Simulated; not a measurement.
# ZrPbO3 (model cell, started as cubic perovskite with Zr in the octahedra): phonons and vibrational spectra, part 2 of 3

Aim: the vibrations of ZrPbO3 (model cell, started as cubic perovskite with Zr in the octahedra), their spectra, and whether the structure is stable.

DFT LDA, scalar-relativistic, plane waves, PAW; PAW set soft_1.

So far: The starting structure; Bringing the structure to rest. The relaxed cell has a = 4.108 Å (conventional setting).

### 3. Relaxing to small forces for the phonons, k-mesh 8×8×8

Phonons need a cell at rest on their own settings, so the relaxation is repeated with tight tolerances on forces and stress on the k mesh and occupations of the first response run.

The input, input.yaml:

```yaml
crystal:
  lattice:
    - [4.108431557, 0.0, 0.0]
    - [0.0, 4.108431557, 0.0]
    - [0.0, 0.0, 4.108431557]
  atoms:
    - { symbol: Pb, position: [0.0, 0.0, 0.0] }
    - { symbol: Zr, position: [0.5, 0.5, 0.5] }
    - { symbol: O, position: [0.5, 0.5, 0.0] }
    - { symbol: O, position: [0.5, 0.0, 0.5] }
    - { symbol: O, position: [0.0, 0.5, 0.5] }
kpoints:
  mp_grid: { grid: [8, 8, 8] }
hamiltonian:
  xc: lda
  pseudopotentials: { kind: paw, paw: { folder: soft_1 }, xc_functional: pbe }
scf:
  occupations: { method: fixed }
output:
  forces: true
  stress: true
  eigenvalues: true
  write_density: true
  write_potential: true
  elf: true
  volumetric_format: npy
relax:
  adjacent_minimum: "off"
  f_tol: 0.001
  max_steps: 60
  cell: { stress_tol: 0.01 }
```

Started as:

```console
> dft run input.yaml --threads 4 --pin off --max-ram 16384MiB --backend cpu --events-out ev --progress --plain --runs-dir out
```

Numbers of over 12 decimals in the logs are rounded to 6 here.

The program printed:

```text
[...]
Crystal: 5 atoms, lattice volume = 69.347 Å³
Basis set: ecut = 420 eV, 1357 PW (Γ)
Bands: 27, of which v1, the nominal top of the filled ones, is band 22 counted from 1 (21 counted from 0)
Symmetry: 48 space group operations
[...]
k-points: 35 of 512
[...]
cell:  # Å, volume = 69.3471 Å³
    - [4.108431557, 0.0, 0.0]
    - [0.0, 4.108431557, 0.0]
    - [0.0, 0.0, 4.108431557]
  atoms:
    - { symbol: Pb, position: [0.0, 0.0, 0.0] }
    - { symbol: Zr, position: [0.500000, 0.500000, 0.500000] }
    - { symbol: O, position: [0.500000, 0.500000, 0.0] }
    - { symbol: O, position: [0.500000, 0.0, 0.500000] }
    - { symbol: O, position: [0.0, 0.500000, 0.500000] }
[key lines of the parts left out:]
SCF converged after 6 iterations
Free energy (F): -17352.257518 eV
Fermi energy:    9.786129 eV
P = ⅓ Tr σ = -0.0022 GPa (-0.022 kbar)
```

Wall time 3.1 s (4 threads of Arm Neoverse V1, shared host); peak memory 0.4 GiB.

Little changed from the start: no atom moved by 0.005 Å and no cell edge by 0.1 %.

Valence density in the ac plane at fractional y = 0.500, with atoms of Zr and O within 0.2 Å of it. It is the smooth field of the valence electrons, not physical close to the nuclei.

Ten even steps from '_' (0.0 e/Å³) to '@' (7.7 e/Å³), each cell a mean:
```
__________::**##==..________
__________..::--::__________
______________..____________
____________....____________
::..______..----::..______..
++--..__..--++++==::____::==
@@**::__..==++++++--....--##
%%++..__..--++++++--..__::**
::..______..--==--..____..::
____________......__________
____________________________
____________..::..__________
__________..++**--..________
__________::%%@@++::________
```
Columns run along a (4.1 Å), rows up along c (4.1 Å). Atoms in or near the plane, at fractional coordinates: Zr at (0.50, 0.50), O at (0.50, 0.00), O at (0.00, 0.50).

Electrostatic potential energy in the ac plane at fractional y = 0.500, with atoms of Zr and O within 0.2 Å of it. With pseudopotentials it is smooth inside the atoms' cores, unlike the true potential.

Ten even steps from '_' (-48 eV) to '@' (15 eV), each cell a mean:
```
@@@@@@@@@@**--::==##@@@@@@@@
@@@@@@@@@@%%++==**%%@@@@@@@@
@@@@@@@@@@@@%%%%%%@@@@@@@@@@
@@@@@@@@%%##****##%%@@@@@@@@
**##@@@@##==::..::++%%@@%%##
--==##%%++::______::##%%**==
..--**%%==..______..**%%==::
::--##%%==..______::**%%++--
++**@@%%**--....::==##@@%%**
@@@@@@@@%%**====++##%%@@@@@@
@@@@@@@@@@%%%%%%%%@@@@@@@@@@
@@@@@@@@@@@@##**##@@@@@@@@@@
@@@@@@@@@@**----==##@@@@@@@@
@@@@@@@@@@++::..--**@@@@@@@@
```
Columns run along a (4.1 Å; values clipped at the 3rd and 97th percentile), rows up along c (4.1 Å). Atoms in or near the plane, at fractional coordinates: Zr at (0.50, 0.50), O at (0.50, 0.00), O at (0.00, 0.50).

ELF in the ac plane at fractional y = 0.500, with atoms of Zr and O within 0.2 Å of it. It is the smooth field of the valence electrons, not physical close to the nuclei.

Ten even steps from '_' (0.02) to '@' (0.82), each cell a mean:
```
______--%%@@%%##@@@@**::____
______::**@@@@@@@@%%==..____
--::..__::==++++++--..__..::
##**--..__..--==--..__..==**
@@@@##::::**@@@@%%++..--%%@@
%%@@%%--++@@%%##@@%%--++@@@@
==%%@@==**@@++::##@@==++@@##
**@@@@--++@@**++%%@@--++@@%%
@@@@##::--##@@@@@@**..==@@@@
%%%%++....--++**++::__::**%%
==--..__..::--==--::..__::--
..____..++##@@@@%%##--..____
______--%%@@@@%%@@@@**::____
____..==%%@@**==%%@@##--____
```
Columns run along a (4.1 Å), rows up along c (4.1 Å). Atoms in or near the plane, at fractional coordinates: Zr at (0.50, 0.50), O at (0.50, 0.00), O at (0.00, 0.50).

The forces vanish by symmetry and the pressure is -0.002 GPa, within the tolerances set. The cell now holds 13.87 Å³/atom.

### 4. A first phonon run

The phonons are first tried on the mesh that the gap suggested.

input.yaml, the sections that differ from step 3:

```yaml
output:
  eigenvalues: true
phonons:
  method: dfpt
  dielectric: true
  rigid_motions: translations
# crystal, kpoints, hamiltonian, scf: as in step 3
# relax: removed
```

The program printed:

```text
[...]
Crystal: 5 atoms, lattice volume = 69.347 Å³
Basis set: ecut = 420 eV, 1357 PW (Γ), exchange–correlation on 60×60×60 points (8 copies of the dense FFT grid, shifted against one another)
Bands: 27, of which v1, the nominal top of the filled ones, is band 22 counted from 1 (21 counted from 0)
Symmetry: 48 space group operations
k-points: 170 of 512 (irreducible under 2 space group operations, time reversal used)
[...]
optical modes at Γ + LO–TO along q̂ = [1.0000, 0.0000, 0.0000]:
      ω (cm⁻¹)  modes    IR ((D/Å)²/amu)
[...]
optical modes at Γ + LO–TO along q̂ = [0.0000, 1.0000, 0.0000]:
      ω (cm⁻¹)  modes    IR ((D/Å)²/amu)
[...]
optical modes at Γ + LO–TO along q̂ = [0.0000, 0.0000, 1.0000]:
      ω (cm⁻¹)  modes    IR ((D/Å)²/amu)
[...]
152.55      2            20.1355
        319.70      1            13.1705
        575.32      2            52.6759
        708.37      1            48.6705
[key lines of the parts left out:]
SCF converged after 10 iterations
Free energy (F): -17352.257520 eV
Fermi energy:    9.786128 eV
```

It took 78 s on 4 threads; peak memory 1.4 GiB.

Numbers from this step:

| Item | Value |
| --- | --- |
| sum-rule residual before enforcement | 2.96e-5 eV/Å² |
| miss of the charge sum rule | 0.002661 e |
| estimated error of the dielectric tensor | 0.02101 |
| estimated error of the Born charges | 0.02548 e |
| point group | m-3m |
| highest optical mode at the zone centre (no LO-TO term) | 575.3 cm⁻¹ |
| lowest optical zone-centre mode | -143.3 cm⁻¹ |
| mean high-frequency dielectric constant | 6.928 |
| largest Born charge (third of the trace) | 5.915 e |
| top of the zone-centre spectrum with the field | 708.4 cm⁻¹ |

The highest optical mode at Γ without the field comes at 575.3 cm⁻¹, but the log warns of the mesh: “the force constants stand on the 8×8×8 k-mesh, whose period is 13.64 times the interband length at k = (0.0000, 0.0000, -0.5000), direct gap 2.365 eV, under 14: take them and everything formed from them as unconverged”.

### 5. Relaxing to small forces for the phonons, k-mesh 12×12×12

The k mesh is raised to 12×12×12 since a zone-centre run on the first mesh warned that it was too coarse for the force constants, and the cell is relaxed again on it.

input.yaml, the sections that differ from step 4:

```yaml
kpoints:
  mp_grid: { grid: [12, 12, 12] }
output:
  forces: true
  stress: true
  eigenvalues: true
relax:
  adjacent_minimum: "off"
  f_tol: 0.001
  max_steps: 60
  cell: { stress_tol: 0.01 }
# crystal, hamiltonian, scf: as in step 4
# phonons: removed
```

The program printed:

```text
[...]
Crystal: 5 atoms, lattice volume = 69.347 Å³
Basis set: ecut = 420 eV, 1357 PW (Γ)
Bands: 27, of which v1, the nominal top of the filled ones, is band 22 counted from 1 (21 counted from 0)
Symmetry: 48 space group operations
[...]
k-points: 84 of 1728
[...]
cell:  # Å, volume = 69.3471 Å³
    - [4.108431557, 0.0, 0.0]
    - [0.0, 4.108431557, 0.0]
    - [0.0, 0.0, 4.108431557]
  atoms:
    - { symbol: Pb, position: [0.0, 0.0, 0.0] }
    - { symbol: Zr, position: [0.500000, 0.500000, 0.500000] }
    - { symbol: O, position: [0.500000, 0.500000, 0.0] }
    - { symbol: O, position: [0.500000, 0.0, 0.500000] }
    - { symbol: O, position: [0.0, 0.500000, 0.500000] }
[key lines of the parts left out:]
SCF converged after 6 iterations
Free energy (F): -17352.257638 eV
Fermi energy:    9.786113 eV
P = ⅓ Tr σ = -0.0025 GPa (-0.025 kbar)
```

Run time: 7.1 s. Hardware: 4 threads; peak memory 0.45 GiB.

Little changed from the start: no atom moved by 0.005 Å and no cell edge by 0.1 %.

This step gave:

```yaml
pressure: -0.002498 GPa
```

The forces vanish by symmetry and the pressure is -0.002 GPa, within the tolerances set. The cell now holds 13.87 Å³/atom.

### 6. Zone-centre response

The zone centre comes first: it holds the modes that light can see, as far as symmetry allows. The response to a homogeneous field gives the Born charges and the dielectric tensor.

Changes to input.yaml since step 5:

```diff
@@ -19,9 +19,6 @@
 output:
-  forces: true
-  stress: true
   eigenvalues: true
-relax:
-  adjacent_minimum: "off"
-  f_tol: 0.001
-  max_steps: 60
-  cell: { stress_tol: 0.01 }
+phonons:
+  method: dfpt
+  dielectric: true
+  rigid_motions: translations
```

The program printed:

```text
[...]
Crystal: 5 atoms, lattice volume = 69.347 Å³
Basis set: ecut = 420 eV, 1357 PW (Γ), exchange–correlation on 60×60×60 points (8 copies of the dense FFT grid, shifted against one another)
Bands: 27, of which v1, the nominal top of the filled ones, is band 22 counted from 1 (21 counted from 0)
Symmetry: 48 space group operations
k-points: 518 of 1728 (irreducible under 2 space group operations, time reversal used)
[...]
SCF iter   1: F=—  HF=-17353.761348 eV  |F-HF|=—  |Δ(HF+E_count)|=         —  Δρ=5.74e-2  dr2=4.06e0  ethr=3.10e-3  ⟨swp⟩=4.6  Hψ=51546  notcnv=0  defer=1289
[...]
SCF iter  10: F=-17352.257641 eV  HF=-17352.257641 eV  |F-HF|=7.28e-12  |Δ(HF+E_count)|=  1.20e-10  Δρ=1.22e-7  dr2=1.04e-11  ethr=1.00e-12  ⟨swp⟩=12.4  Hψ=85602  notcnv=0
SCF 1 converged in 10 iterations: F = -17352.257641 eV  dr2 = 1.04e-11
[...]
Bands: 23, of which v1, the nominal top of the filled ones, is band 22 counted from 1 (21 counted from 0)
k-points: 56 of 1728
[...]
Eigensolver: Dense (56 Hₖ)
SCF iter   1: F=—  HF=-17352.253446 eV  |F-HF|=—  |Δ(HF+E_count)|=         —  Δρ=4.48e-4  dr2=2.47e-5  ethr=1.00e-1
[...]
SCF iter   4: F=-17352.253436 eV  HF=-17352.253436 eV  |F-HF|=1.68e-9  |Δ(HF+E_count)|=   2.74e-7  Δρ=3.08e-6  dr2=3.76e-9  ethr=2.16e-9
SCF 1 converged in 4 iterations: F = -17352.253436 eV  dr2 = 3.76e-9
[...]
SCF converged after 10 iterations
Free energy (F): -17352.257641 eV
[...]
Internal energy: -17352.257641 eV  (E = F + TS)
E sigma→0 (E₀):  -17352.257641 eV
Fermi energy:    9.786112 eV
[...]
--- Band table (eV; the first three rows and the last of 518) ---
  k-point 0: bands = [... 18 lower, 8.6921, 9.4279, 9.4279, 9.4279, 13.5092, 13.5092, 13.5092, 16.3548, ... 1 higher]
  k-point 1: bands = [... 18 lower, 8.6745, 9.2114, 9.4125, 9.4125, 13.5120, 13.6604, 13.6604, 15.9185, ... 1 higher]
  k-point 2: bands = [... 18 lower, 8.6271, 8.7801, 9.3865, 9.3865, 13.5198, 14.0505, 14.0505, 15.0317, ... 1 higher]
  k-point 517: bands = [... 18 lower, 6.2055, 9.7360, 9.7360, 9.7360, 15.5405, 15.5405, 15.5405, 17.2421, ... 1 higher]
[...]
ASR residual: 2.209e-5 → 0.000e0 eV/Å²; symmetrization residual: 7.384e-6 eV/Å²
  ASR residual per site (eV/Å²): 2.09e-5 4.36e-6 2.21e-5 2.21e-5 2.21e-5
[...]
ε∞ (high-frequency dielectric tensor):
        6.928871    -0.000000     0.000000
       -0.000000     6.928871     0.000000
        0.000000     0.000000     6.928871
[...]
Born effective charges Z* (e; rows j = field, columns β = displacement):
    site 0:
         3.92240    0.00000    0.00000
        -0.00000    3.92240    0.00000
         0.00000   -0.00000    3.92240
    site 1:
         5.91561   -0.00000    0.00000
         0.00000    5.91561    0.00000
         0.00000   -0.00000    5.91561
    site 2:
        -2.48581    0.00000    0.00000
         0.00000   -2.48581    0.00000
         0.00000    0.00000   -4.86639
    site 3:
        -2.48581    0.00000    0.00000
         0.00000   -4.86639    0.00000
         0.00000    0.00000   -2.48581
    site 4:
        -4.86639   -0.00000    0.00000
        -0.00000   -2.48581    0.00000
         0.00000   -0.00000   -2.48581
  Z* charge neutrality: 1.367e-3 e pre-enforcement
[...]
optical modes at Γ without the LO–TO term, one row a degenerate level:
      ω (cm⁻¹)  modes    IR ((D/Å)²/amu)
       -143.31      3            78.3564
         27.72      3             0.0000
        152.58      3            30.2201
        575.33      3            79.0256
  optical modes at Γ + LO–TO along q̂ = [1.0000, 0.0000, 0.0000]:
      ω (cm⁻¹)  modes    IR ((D/Å)²/amu)
       -143.31      2            52.2376
         27.72      3             0.0000
         85.54      1             0.6911
        152.58      2            20.1467
        319.70      1            13.1694
        575.33      2            52.6837
        708.38      1            48.6735
  optical modes at Γ + LO–TO along q̂ = [0.0000, 1.0000, 0.0000]:
      ω (cm⁻¹)  modes    IR ((D/Å)²/amu)
       -143.31      2            52.2376
         27.72      3             0.0000
         85.54      1             0.6911
        152.58      2            20.1467
        319.70      1            13.1694
        575.33      2            52.6837
        708.38      1            48.6735
  optical modes at Γ + LO–TO along q̂ = [0.0000, 0.0000, 1.0000]:
      ω (cm⁻¹)  modes    IR ((D/Å)²/amu)
       -143.31      2            52.2376
         27.72      3             0.0000
         85.54      1             0.6911
        152.58      2            20.1467
        319.70      1            13.1694
        575.33      2            52.6837
        708.38      1            48.6735
```

Run time: 3.5 min. Hardware: 4 threads; peak memory 3.6 GiB; 13 min of CPU time.

This step gave:

| Item | Value |
| --- | --- |
| sum-rule residual before enforcement | 2.21e-5 eV/Å² |
| miss of the charge sum rule | 0.001367 e |
| estimated error of the dielectric tensor | 0.02008 |
| estimated error of the Born charges | 0.01935 e |
| mean high-frequency dielectric constant | 6.929 |
| largest Born charge (third of the trace) | 5.916 e |

Without the LO-TO term. Patterns of degenerate modes are one choice out of their space. The modes at Γ (shares of kinetic energy by element, %) (negative means imaginary):

```tsv
mode	frequency (cm⁻¹)	symmetry	Pb %	Zr %	O %
1	-143.3	T1u	24	2	74
2	-143.3	T1u	24	2	74
3	-143.3	T1u	24	2	74
4	0.0	acoustic	60	26	14
5	0.0	acoustic	60	26	14
6	0.0	acoustic	60	26	14
7	27.7	T2u	0	0	100
8	27.7	T2u	0	0	100
9	27.7	T2u	0	0	100
10	152.6	T1u	16	67	17
11	152.6	T1u	16	67	17
12	152.6	T1u	16	67	17
13	575.3	T1u	0	5	95
14	575.3	T1u	0	5	95
15	575.3	T1u	0	5	95
```

Displacements in mode 1 (-143.3 cm⁻¹), the largest set to 1:
```
Pb1 -0.18  0.02 -0.23
Zr2  0.08 -0.01  0.11
O3   0.76 -0.09  0.42
O4   0.76 -0.04  1.00
O5   0.32 -0.09  1.00
```

Displacements in mode 13 (575.3 cm⁻¹), the largest set to 1:
```
Pb1 -0.01  0.00  0.00
Zr2 -0.10  0.00  0.00
O3  -0.19  0.00  0.00
O4  -0.19  0.00  0.00
O5   1.00  0.00  0.00
```

Optical modes at the zone centre, without and with the macroscopic field of the longitudinal modes; each column is sorted by frequency, so a row need not hold one and the same mode. Modes with and without the field, by row:

```tsv
rank among optical modes	no field (cm⁻¹)	q along (1, 0, 0) (cm⁻¹)
1	-143.3	-143.3
2	-143.3	-143.3
3	-143.3	27.7
4	27.7	27.7
5	27.7	27.7
6	27.7	85.5
7	152.6	152.6
8	152.6	152.6
9	152.6	319.7
10	575.3	575.3
11	575.3	575.3
12	575.3	708.4
```

Born charge (rows field, columns displacement) (e), principal values of the symmetric part by kind of site:

```tsv
atom	atoms with these values	low	middle	high	mean
Pb1	1	3.92	3.92	3.92	3.92
Zr2	1	5.92	5.92	5.92	5.92
O3	3	-4.87	-2.49	-2.49	-3.28
```

In full for Pb1:

```
3.92 0.00 0.00
0.00 3.92 0.00
0.00 0.00 3.92
```

High-frequency dielectric tensor:

```
6.93 0.00 0.00
0.00 6.93 0.00
0.00 0.00 6.93
```

Transverse modes; imaginary modes are left out. Lines of the infrared spectrum (strongest = 100):

```tsv
position (cm⁻¹)	label	relative intensity
28	T2u	0.0
153	T1u	38
575	T1u	100
```

Before it was imposed, the acoustic sum rule was missed by 2.2e-5 eV/Å² and the charge sum rule by 0.0014 e. Small misses are needed for a sound result but don't prove that mesh and cutoff are converged. Against the first mesh the highest mode moved by +0.0 cm⁻¹. The lowest optical mode is imaginary, 143.3i cm⁻¹, so the energy falls along it.

[end of part 2 of 3]

[Logs are printed without paths, hosts, clocks, repeated set-up lines and the standing remarks that a program may print on its own settings, such as how far it seeks lower states.]

[Hosts, paths, dates, database ids (printed as entryN), source tags and the programs' standing remarks are cut or masked in the printed files.]
